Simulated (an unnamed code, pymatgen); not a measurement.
# An unknown phase: cell and symmetry from its lines

The list is the powder pattern of one crystalline phase, taken with neutrons of λ = 2.41 Å. It contains Mo, Y and Na. Its calculated density is 6.49 g/cm³.

The pattern is calculated, not measured: kinematic powder neutron diffraction, constant wavelength, bound coherent scattering lengths of natural elements, Lorentz factor 1/(sin² θ cos θ), nuclear scattering alone (pymatgen; isotropic B of 0.37 Å² (Mo), 0.32 Å² (Y) and 0.47 Å² (Na)). Listed are lines of intensity 0.1 or more between 0° and 90°.

```
2θ (°)   d (Å)      I
27.508  5.0683    0.7
35.841  3.9162    3.6
45.766  3.0989    4.1
51.590  2.7692    0.3
56.785  2.5341   27.5
58.223  2.4768    1.1
59.454  2.4301  100.0
65.571  2.2253    1.9
68.996  2.1275    2.4
75.961  1.9581   34.5
80.266  1.8695    0.3
82.558  1.8265    0.2
85.733  1.7713    1.4
86.949  1.7514    1.4
```

Find the lattice, the cell and the symmetry.

The lines index on tetragonal axes, where 1/d² = (h² + k²)/a² + l²/c². Least squares over the listed lines gives 1/a² = 0.032602 and 1/c² = 0.038930 Å⁻².

| 2θ (°) | 1/d² obs | hkl | 1/d² calc |
| --- | --- | --- | --- |
| 27.508 | 0.03893 | 001 | 0.03893 |
| 35.841 | 0.06520 | 110 | 0.06520 |
| 45.766 | 0.10413 | 111 | 0.10413 |
| 51.590 | 0.13041 | 200 | 0.13041 |
| 56.785 | 0.15572 | 002 | 0.15572 |
| 58.223 | 0.16301 | 210 | 0.16301 |
| 59.454 | 0.16934 | 201 | 0.16934 |
| 65.571 | 0.20194 | 211 | 0.20194 |
| 68.996 | 0.22092 | 112 | 0.22092 |
| 75.961 | 0.26081 | 220 | 0.26082 |
| 80.266 | 0.28613 | 202 | 0.28613 |
| 82.558 | 0.29975 | 221 | 0.29974 |
| 85.733 | 0.31873 | 212 | 0.31873 |
| 86.949 | 0.32602 | 310 | 0.32602 |

Cell: a = 5.5383 Å, c = 5.0683 Å; volume 155.5 Å³.

In the true structure no condition holds for general hkl: the lattice is primitive. Further conditions: 0kl: k=2n (conditions on zones mark glide planes, those on rows screw axes). Absences alone leave P4bm, P-4b2 and P4/mbm; intensities must choose among them.

The cell's mass is ρV/1.6605 = 608 u, which 2 × NaYMo2 (303.78 u each) matches.

Structure used (NaYMo2, P4/mbm (no. 127)):

| site | atom | x | y | z |
| --- | --- | --- | --- | --- |
| 4h | Mo | 0.2345 | 0.2655 | 1/2 |
| 2d | Y | 0 | 1/2 | 0 |
| 2a | Na | 1/2 | 1/2 | 0 |

A made-up structure: cell and coordinates come from a PBE relaxation of a made-up starting structure.

Wall times of the underlying runs (NaYMo2), all on 4 threads of Intel Xeon Platinum 8559C (Emerald Rapids), shared host:

| program | run | level | atoms | k-mesh | cutoff | wall time |
| --- | --- | --- | --- | --- | --- | --- |
| pymatgen | neutron powder pattern | – | – | – | – | 1.1 s |
| unnamed code | cell relaxation | PBE | 8 | 4×4×6 | 420 eV | 51 s |

[Logs are printed without paths, hosts, clocks, repeated set-up lines and the standing remarks that a program may print on its own settings, such as how far it seeks lower states.]

[A formula made up here can match a known compound.]
